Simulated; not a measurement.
# Interface layers in Ti/MgO/Ti

The clean Ti/MgO/Ti junction against two with a changed interface. Both electrodes are Ti hcp(0001); the barrier is MgO rock salt(111) (O and O faces). In the first transport cell, after relaxation, the nearest pair of electrode and barrier is Ti–O at 1.82 Å, along the normal, at the lower face and Ti–O at 1.81 Å, along the normal, at the upper one. Added layers are forced onto the same net, whatever their own spacing. All share a net of side 2.93 Å, which strains the lower electrode by +0.0 % and the barrier by -2.5 %, against typed lattice constants near PBE's. The first steps treat the bulk electrodes alone.

Main program and level: unnamed code; PBE DFT, plane waves, PAW files, in the first sound run; inputs show where later runs differ.

## Step 1: The structure

It takes space group P6_3/mmc (No. 194, hexagonal). The conventional cell has a = 2.930 Å, b = 2.930 Å, c = 4.650 Å, α = 90.00°, β = 90.00°, γ = 120.00°. Ti has 12 Ti at 2.88 to 2.93 Å nearest.

## Step 2: Layer spacing of the electrode

The electrode is held to the junction's net and relaxed along the normal; its spacing is used for the ideal lead layers.

Contents of input.yaml:

```yaml
crystal:
  lattice:
    - [2.93, 0.0, 0.0]
    - [-1.465, 2.5374544331, 0.0]
    - [0.0, 0.0, 4.65]
  atoms:
    - { symbol: Ti, position: [0.0, 0.0, 0.0] }
    - { symbol: Ti, position: [0.3333333333, 0.6666666667, 0.5] }
kpoints:
  mp_grid: { grid: [18, 18, 7] }
scf:
  occupations: { method: fermi_dirac, width: 0.1 }
  max_iter: 150
hamiltonian:
  xc: pbe
relax:
  f_tol: 0.01
  max_steps: 40
  cell: { fix: [a, b, angles] }
```

Run with:

```sh
$ dft run input.yaml --threads 4 --pin off --max-ram 12288MiB --backend cpu --events-out ev --progress --plain --runs-dir out
```

Numbers of over 12 decimals in the logs are rounded to 6 here.

The program printed:

```text
Engine: dft, aarch64-unknown-linux-gnu
Pseudopotentials: kind: paw
Pseudopotential: Ti, paw, valence charge 12, recommended cutoff 420 eV (normal), Ti.paw
Functional definition: PBE
  parameter kappa = 0.804
  parameter beta = 0.066725
  exchange = pbe_x(kappa = kappa, mu = beta*pi^2/3)
  correlation = pbe_c(beta = beta)
Crystal: 2 atoms, lattice volume = 34.572 Å³
Basis set: ecut = 420 eV, 687 PW (Γ), exchange–correlation on 40×40×64 points (8 copies of the dense FFT grid, shifted against one another)
Bands: 16, of which v1, the nominal top of the filled ones, is band 12 counted from 1 (11 counted from 0)
Symmetry: 24 space group operations
Space group: P63/mmc (ITA 194), of the structure as read, at distance tolerance 3.3e-5 Å
k-points: 148 of 2268
Non-local potential: Ti, projectors of the file, l = 0: 3, l = 1: 2, l = 2: 3, l = 3: 1
PAW form: soft (Blöchl's): semilocal exchange-correlation on the pseudo side does not see the compensation charge
PAW one-centre angular grid: Ti, 590 points (default); XC on 64 Gauss nodes
Initial density: superposition of atomic densities (neutral atoms: chi_scale 0, normalization atom), corrected by the library's trained network
Initial wavefunctions: pseudopotential atomic-orbital guess
Functional: x = pbe(κ = 0.804, μ = 0.219515), c = pbe(β = 0.066725)
SCF iter   1: F=—  HF=-4999.369219 eV  |F-HF|=—  |Δ(HF+E_count)|=         —  Δρ=4.17e-3  dr2=2.66e-3  ethr=1.77e-3  ⟨swp⟩=3.6  Hψ=9533  notcnv=0
preconditioner: auto → none  [metal: Δε(μ)=0.004 eV  Ē_g=2.849 eV  σ=0.100 eV  W_gap=0.01  n_scr=8 (ndim 8)  ℏωp=17.9 eV  f_vac=0.000  D(μ)=2.19/eV (n_scr^D=22)  sad-step TF]
SCF iter   2: F=—  HF=-4999.368697 eV  |F-HF|=—  |Δ(HF+E_count)|=   5.22e-4  Δρ=2.17e-3  dr2=7.88e-4  ethr=1.11e-5  ⟨swp⟩=1.0  Hψ=3561  notcnv=0
SCF iter   3: F=—  HF=-4999.368905 eV  |F-HF|=—  |Δ(HF+E_count)|=   2.08e-4  Δρ=2.56e-4  dr2=9.63e-6  ethr=3.28e-6  ⟨swp⟩=2.4  Hψ=3466  notcnv=0
SCF iter   4: F=—  HF=-4999.368929 eV  |F-HF|=—  |Δ(HF+E_count)|=   2.40e-5  Δρ=7.72e-5  dr2=1.78e-6  ethr=4.01e-8  ⟨swp⟩=2.2  Hψ=3965  notcnv=0
iter 5 did not close the SCF: its close was put off for the readings that it lacked (scf_convergence_deferred on its scf_iter line)
SCF iter   5: F=-4999.368928 eV  HF=-4999.368928 eV  |F-HF|=2.83e-9  |Δ(HF+E_count)|=   5.37e-7  Δρ=9.09e-6  dr2=1.75e-8  ethr=7.41e-9  ⟨swp⟩=2.2  Hψ=3796  notcnv=0
SCF iter   6: F=-4999.368928 eV  HF=-4999.368928 eV  |F-HF|=8.19e-12  |Δ(HF+E_count)|=   7.07e-9  Δρ=7.11e-7  dr2=1.03e-10  ethr=7.28e-11  ⟨swp⟩=1.9  Hψ=7189  notcnv=0
SCF 1 converged in 6 iterations: F = -4999.368928 eV  dr2 = 1.03e-10
  greatest PAW one-centre occupation: 0.999 electrons in one spin orbital (limit 2), on the Ti atom at site 1 (counted from 0), in its partial waves of l = 0
relax step   1: F+E_penalty+E_count = -4999.36892825 eV  Δ(F+E_penalty+E_count) = +0.000e0 eV  max|allowed force component| = 7.401e-17 eV/Å  Δτ_max = 0.0000 Å  P = +0.841 GPa  Ω = 34.572 Å³  fix = [a, b, alpha, beta, gamma]  reactions: a +0.921, b +0.921 GPa  (6 SCF iters, dr2 threshold 1.00e-7 eV, accepted)
Crystal: 2 atoms, lattice volume = 34.747 Å³
Initial density: handed on by an earlier stage of this run
Initial wavefunctions: those handed on with the density
iter 1 solved again at ethr=5.50e-8 eV; its pass at ethr=3.10e-3 eV (dr2=1.32e-5 eV) is discarded
SCF iter   1: F=—  HF=-4999.369109 eV  |F-HF|=—  |Δ(HF+E_count)|=         —  Δρ=2.74e-4  dr2=2.02e-5  ethr=5.50e-8  ⟨swp⟩=2.3  Hψ=16039  notcnv=0
preconditioner: auto → none  [metal: Δε(μ)=0.007 eV  Ē_g=2.829 eV  σ=0.100 eV  W_gap=0.02  n_scr=8 (ndim 8)  ℏωp=17.8 eV  f_vac=0.000  D(μ)=2.24/eV (n_scr^D=22)]
SCF iter   2: F=—  HF=-4999.369134 eV  |F-HF|=—  |Δ(HF+E_count)|=   2.51e-5  Δρ=1.12e-4  dr2=1.62e-6  ethr=5.50e-8  ⟨swp⟩=3.0  Hψ=4852  notcnv=0
iter 3 did not close the SCF: its close was put off for the readings that it lacked (scf_convergence_deferred on its scf_iter line)
SCF iter   3: F=-4999.369135 eV  HF=-4999.369135 eV  |F-HF|=8.77e-8  |Δ(HF+E_count)|=   6.88e-7  Δρ=3.18e-5  dr2=1.21e-7  ethr=6.73e-9  ⟨swp⟩=2.1  Hψ=2983  notcnv=0
iter 4 did not close the SCF: its close was put off for the readings that it lacked (scf_convergence_deferred on its scf_iter line)
SCF iter   4: F=-4999.369135 eV  HF=-4999.369135 eV  |F-HF|=1.18e-9  |Δ(HF+E_count)|=   1.13e-7  Δρ=3.66e-6  dr2=2.39e-9  ethr=5.05e-10  ⟨swp⟩=2.0  Hψ=2936  notcnv=0
iter 5 did not close the SCF: its close was put off for the readings that it lacked (scf_convergence_deferred on its scf_iter line)
SCF iter   5: F=-4999.369135 eV  HF=-4999.369135 eV  |F-HF|=3.18e-11  |Δ(HF+E_count)|=   1.54e-9  Δρ=4.48e-7  dr2=4.97e-11  ethr=9.96e-12  ⟨swp⟩=2.1  Hψ=3173  notcnv=0
SCF iter   6: F=-4999.369135 eV  HF=-4999.369135 eV  |F-HF|=9.09e-13  |Δ(HF+E_count)|=  1.91e-11  Δρ=5.35e-8  dr2=3.15e-13  ethr=1.00e-12  ⟨swp⟩=1.0  Hψ=5330  notcnv=0
SCF 2 converged in 6 iterations: F = -4999.369135 eV  dr2 = 3.15e-13
relax step   2: F+E_penalty+E_count = -4999.36913506 eV  Δ(F+E_penalty+E_count) = -2.068e-4 eV  max|allowed force component| = 1.203e-16 eV/Å  Δτ_max = 0.0000 Å  P = +0.265 GPa  Ω = 34.747 Å³  energy of the carried Pulay correction = -1.641e-5 eV  fix = [a, b, alpha, beta, gamma]  reactions: a +0.532, b +0.532 GPa  (6 SCF iters, dr2 threshold 2.00e-7 eV, accepted)
Crystal: 2 atoms, lattice volume = 34.697 Å³
iter 1 solved again at ethr=4.68e-9 eV; its pass at ethr=3.10e-3 eV (dr2=1.12e-6 eV) is discarded
SCF iter   1: F=—  HF=-4999.369157 eV  |F-HF|=—  |Δ(HF+E_count)|=         —  Δρ=7.73e-5  dr2=1.63e-6  ethr=4.68e-9  ⟨swp⟩=2.2  Hψ=15523  notcnv=0
preconditioner: auto → none  [metal: Δε(μ)=0.008 eV  Ē_g=2.834 eV  σ=0.100 eV  W_gap=0.02  n_scr=8 (ndim 8)  ℏωp=17.8 eV  f_vac=0.000  D(μ)=2.23/eV (n_scr^D=22)]
iter 2 did not close the SCF: its close was put off for the readings that it lacked (scf_convergence_deferred on its scf_iter line)
SCF iter   2: F=-4999.369182 eV  HF=-4999.369181 eV  |F-HF|=5.11e-8  |Δ(HF+E_count)|=   2.41e-5  Δρ=3.21e-5  dr2=1.32e-7  ethr=4.68e-9  ⟨swp⟩=3.0  Hψ=4868  notcnv=0
iter 3 did not close the SCF: its close was put off for the readings that it lacked (scf_convergence_deferred on its scf_iter line)
SCF iter   3: F=-4999.369182 eV  HF=-4999.369182 eV  |F-HF|=6.79e-9  |Δ(HF+E_count)|=   5.32e-8  Δρ=8.94e-6  dr2=9.64e-9  ethr=5.52e-10  ⟨swp⟩=2.1  Hψ=2976  notcnv=0
iter 4 did not close the SCF: its close was put off for the readings that it lacked (scf_convergence_deferred on its scf_iter line)
SCF iter   4: F=-4999.369182 eV  HF=-4999.369182 eV  |F-HF|=8.64e-11  |Δ(HF+E_count)|=   8.72e-9  Δρ=1.03e-6  dr2=1.96e-10  ethr=4.02e-11  ⟨swp⟩=2.0  Hψ=2934  notcnv=0
iter 5 did not close the SCF: its close was put off for the readings that it lacked (scf_convergence_deferred on its scf_iter line)
SCF iter   5: F=-4999.369182 eV  HF=-4999.369182 eV  |F-HF|=4.55e-12  |Δ(HF+E_count)|=  1.18e-10  Δρ=1.51e-7  dr2=5.01e-12  ethr=1.00e-12  ⟨swp⟩=2.0  Hψ=2951  notcnv=0
SCF iter   6: F=-4999.369182 eV  HF=-4999.369182 eV  |F-HF|=1.82e-12  |Δ(HF+E_count)|=  3.64e-12  Δρ=1.35e-8  dr2=2.38e-14  ethr=1.00e-12  ⟨swp⟩=1.0  Hψ=5328  notcnv=0
SCF 3 converged in 6 iterations: F = -4999.369182 eV  dr2 = 2.38e-14
relax step   3: F+E_penalty+E_count = -4999.36918156 eV  Δ(F+E_penalty+E_count) = -4.650e-5 eV  max|allowed force component| = 3.423e-16 eV/Å  Δτ_max = 0.0000 Å  P = +0.426 GPa  Ω = 34.697 Å³  energy of the carried Pulay correction = -1.178e-5 eV  fix = [a, b, alpha, beta, gamma]  reactions: a +0.641, b +0.641 GPa  (6 SCF iters, dr2 threshold 1.80e-7 eV, accepted)
Initial wavefunctions: pseudopotential atomic-orbital guess (no wavefunctions were taken with the density)
iter 1 solved again at ethr=1.03e-9 eV; its pass at ethr=3.10e-3 eV (dr2=2.48e-7 eV) is discarded
SCF iter   1: F=—  HF=-4999.369169 eV  |F-HF|=—  |Δ(HF+E_count)|=         —  Δρ=5.11e-6  dr2=1.12e-9  ethr=1.03e-9  ⟨swp⟩=3.0  Hψ=16522  notcnv=0
SCF iter   2: F=—  HF=-4999.369193 eV  |F-HF|=—  |Δ(HF+E_count)|=   2.44e-5  Δρ=2.47e-6  dr2=2.38e-10  ethr=4.68e-12  ⟨swp⟩=2.0  Hψ=4403  notcnv=0
SCF iter   3: F=—  HF=-4999.369193 eV  |F-HF|=—  |Δ(HF+E_count)|=   1.56e-9  Δρ=1.01e-6  dr2=3.58e-11  ethr=1.00e-12  ⟨swp⟩=2.7  Hψ=4159  notcnv=0
iter 4 did not close the SCF: its close was put off for the readings that it lacked (scf_convergence_deferred on its scf_iter line)
SCF iter   4: F=-4999.369193 eV  HF=-4999.369193 eV  |F-HF|=9.09e-13  |Δ(HF+E_count)|=  3.23e-10  Δρ=1.26e-7  dr2=2.40e-12  ethr=1.00e-12  ⟨swp⟩=1.0  Hψ=2369  notcnv=0
iter 5 did not close the SCF: its close was put off for the readings that it lacked (scf_convergence_deferred on its scf_iter line)
SCF iter   5: F=-4999.369193 eV  HF=-4999.369193 eV  |F-HF|=1.82e-12  |Δ(HF+E_count)|=  3.64e-12  Δρ=2.48e-8  dr2=6.86e-14  ethr=1.00e-12  ⟨swp⟩=1.0  Hψ=2368  notcnv=0
iter 6 did not close the SCF: its close was put off for the readings that it lacked (scf_convergence_deferred on its scf_iter line)
SCF iter   6: F=-4999.369193 eV  HF=-4999.369193 eV  |F-HF|=2.73e-12  |Δ(HF+E_count)|=  1.82e-12  Δρ=7.05e-9  dr2=9.19e-15  ethr=1.00e-12  ⟨swp⟩=1.0  Hψ=2368  notcnv=0
iter 7 did not close the SCF: its close was put off for the readings that it lacked (scf_convergence_deferred on its scf_iter line)
SCF iter   7: F=-4999.369193 eV  HF=-4999.369193 eV  |F-HF|=3.64e-12  |Δ(HF+E_count)|=  9.09e-13  Δρ=1.81e-9  dr2=4.08e-16  ethr=1.00e-12  ⟨swp⟩=1.0  Hψ=2368  notcnv=0
SCF iter   8: F=-4999.369193 eV  HF=-4999.369193 eV  |F-HF|=9.09e-13  |Δ(HF+E_count)|=  9.09e-13  Δρ=6.40e-10  dr2=6.95e-17  ethr=1.00e-12  ⟨swp⟩=1.0  Hψ=5338  notcnv=0
SCF 4 converged in 8 iterations: F = -4999.369193 eV  dr2 = 6.95e-17
relax step   4: F+E_penalty+E_count = -4999.36919299 eV  Δ(F+E_penalty+E_count) = -1.143e-5 eV  max|allowed force component| = 3.146e-16 eV/Å  Δτ_max = 0.0000 Å  P = +0.426 GPa  Ω = 34.697 Å³  fix = [a, b, alpha, beta, gamma]  reactions: a +0.640, b +0.640 GPa  stress off target by 3.30e-3 GPa on what of the cell is left free  SCF on the basis re-selected at this cell (its energy is not comparable with the rows above)  (8 SCF iters)
basis re-selected at this cell: Δ(F+E_penalty+E_count) = -1.143e-5 eV, ΔP = -0.001 GPa vs the last step (what re-selecting the basis moved, of the pressure what is left beyond the Pulay correction that the steps carried, after the strain that the cell walked since its last selection, with what the two solves' SCF thresholds leave and, on support functions, any second-order correction that the steps lacked; it is no m [...]
SCF converged after 8 iterations
Free energy (F): -4999.369193 eV
Harris-Foulkes:  -4999.369193 eV  (|F-HF|=9.09e-13)
Internal energy: -4999.292254 eV  (E = F + TS)
E sigma→0 (E₀):  -4999.330724 eV
Entropy (-TS):   -0.076938 eV (-38.469 meV/atom)
Fermi energy:    13.377879 eV
--- Per-component energies (eV) ---
  E_band       = -314.259918
  E_kinetic    = 544.848174
  E_local      = -1624.386065  (includes V_loc(G=0)·N_el)
  E_nonlocal   = 16.122929
  E_hartree    = 667.399577
  E_xc         = -194.959677
  E_vxc        = -243.907300  (∫ρ·V_xc dr)
  E_paw        = -2095.150331  (= ΣΔE_a)
  E_vpaw       = -341.737037  (= ΣTr[D̂ρ^β])
  E_aug_tail   = 0.000226  (compensation charges beyond the density's cutoff)
  E_ewald      = -2313.167089
  E_smearing   = -0.076938  (= −TS)
  E_closure    = -0.000000  (closes the sum)
  Σ components = -4999.369193   (vs F -4999.369193, Δ=0.00e0)
--- Forces (eV/Å), atoms counted from 1 ---
  atom   1  Ti     0.00000000     0.00000000    -0.00000000
  atom   2  Ti     0.00000000    -0.00000000     0.00000000
  max |Σ_I F_I| component: 7.40e-17 eV/Å
--- Stress (GPa, compression-positive) ---
        0.640248       0.000000       0.000000
        0.000000       0.640248      -0.000000
        0.000000      -0.000000      -0.003297
  P = ⅓ Tr σ = 0.4257 GPa (4.257 kbar)
--- Band table (eV; the first three rows and the last of 148) ---
  k-point 0: bands = [... 8 lower, 7.2112, 10.7119, 14.1145, 14.1858, 14.1858, 14.2646, 14.6771, 14.6771]
  k-point 1: bands = [... 8 lower, 7.3820, 10.6173, 13.8466, 14.1148, 14.1148, 14.1708, 14.5883, 14.5883]
  k-point 2: bands = [... 8 lower, 7.8742, 10.2308, 13.4446, 13.9204, 14.0321, 14.0321, 14.3848, 14.3848]
  k-point 147: bands = [... 8 lower, 12.1064, 12.1883, 12.3106, 12.3106, 13.2060, 13.2060, 14.9495, 15.2720]
--- Relaxed structure (3 steps of the walk, 3 accepted, 1 SCFs on fresh bases) ---
  F+E_penalty+E_count = -4999.36919299 eV   max|allowed force component| = 3.146e-16 eV/Å   (the final SCF, on the basis selected at the relaxed cell)
  cell:  # Å, volume = 34.6972 Å³
    - [2.930000, 0, 0.0]
    - [-1.465000, 2.537454, 0.0]
    - [0.0, 0.0, 4.666897]
  atoms:
    - { symbol: Ti, position: [9.251858539620026e-18, -5.0885221963063393e-17, 0.0] }
    - { symbol: Ti, position: [0.333333, 0.666667, 0.5] }
```

The job ended after 4.3 s (4 threads of Arm Neoverse V2, shared host; peak memory 0.39 GiB; 15 s of CPU time).

Step by step:

```csv
step,energy less that of the first step (eV),largest force component (eV/Å),pressure (GPa),volume (Å³)
1,0.0000,0.0000,0.84,34.57
2,-0.0002,0.0000,0.27,34.75
3,-0.0003,0.0000,0.43,34.70
4*,-0.0003,0.0000,0.43,34.70
```

Relaxation steps marked * repeat the geometry before them on a plane-wave basis chosen anew for their cell, so energy and pressure can jump there.

Forces are held to the 24 operations that the run works with; a distortion that breaks them can't arise in this run.

| conventional cell, symmetrised | before | after | change |
| --- | --- | --- | --- |
| a (Å) | 2.930 | 2.930 | +0.0 % |
| b (Å) | 2.930 | 2.930 | +0.0 % |
| c (Å) | 4.650 | 4.667 | +0.4 % |
| volume (Å³/atom) | 17.29 | 17.35 | +0.4 % |

The relaxed structure:

```cif
data_structure
_symmetry_space_group_name_H-M 'P 1'
_symmetry_Int_Tables_number 1
_cell_length_a 2.9300
_cell_length_b 2.9300
_cell_length_c 4.6669
_cell_angle_alpha 90.000
_cell_angle_beta 90.000
_cell_angle_gamma 120.000
_cell_volume 34.70
loop_
_atom_site_label
_atom_site_type_symbol
_atom_site_fract_x
_atom_site_fract_y
_atom_site_fract_z
_atom_site_occupancy
Ti1 Ti 0.00000 0.00000 0.00000 1
Ti2 Ti 0.33333 0.66667 0.50000 1
```

This step gave:

- free energy: -4999.3692 eV
- Fermi energy: 13.38 eV
- pressure: 0.4257 GPa

(Continued in part 2 of 6.)

[Logs are printed without paths, hosts, clocks, repeated set-up lines and the standing remarks that a program may print on its own settings, such as how far it seeks lower states.]

[Hosts, paths, dates, database ids (printed as entryN), source tags and the programs' standing remarks are cut or masked in the printed files.]
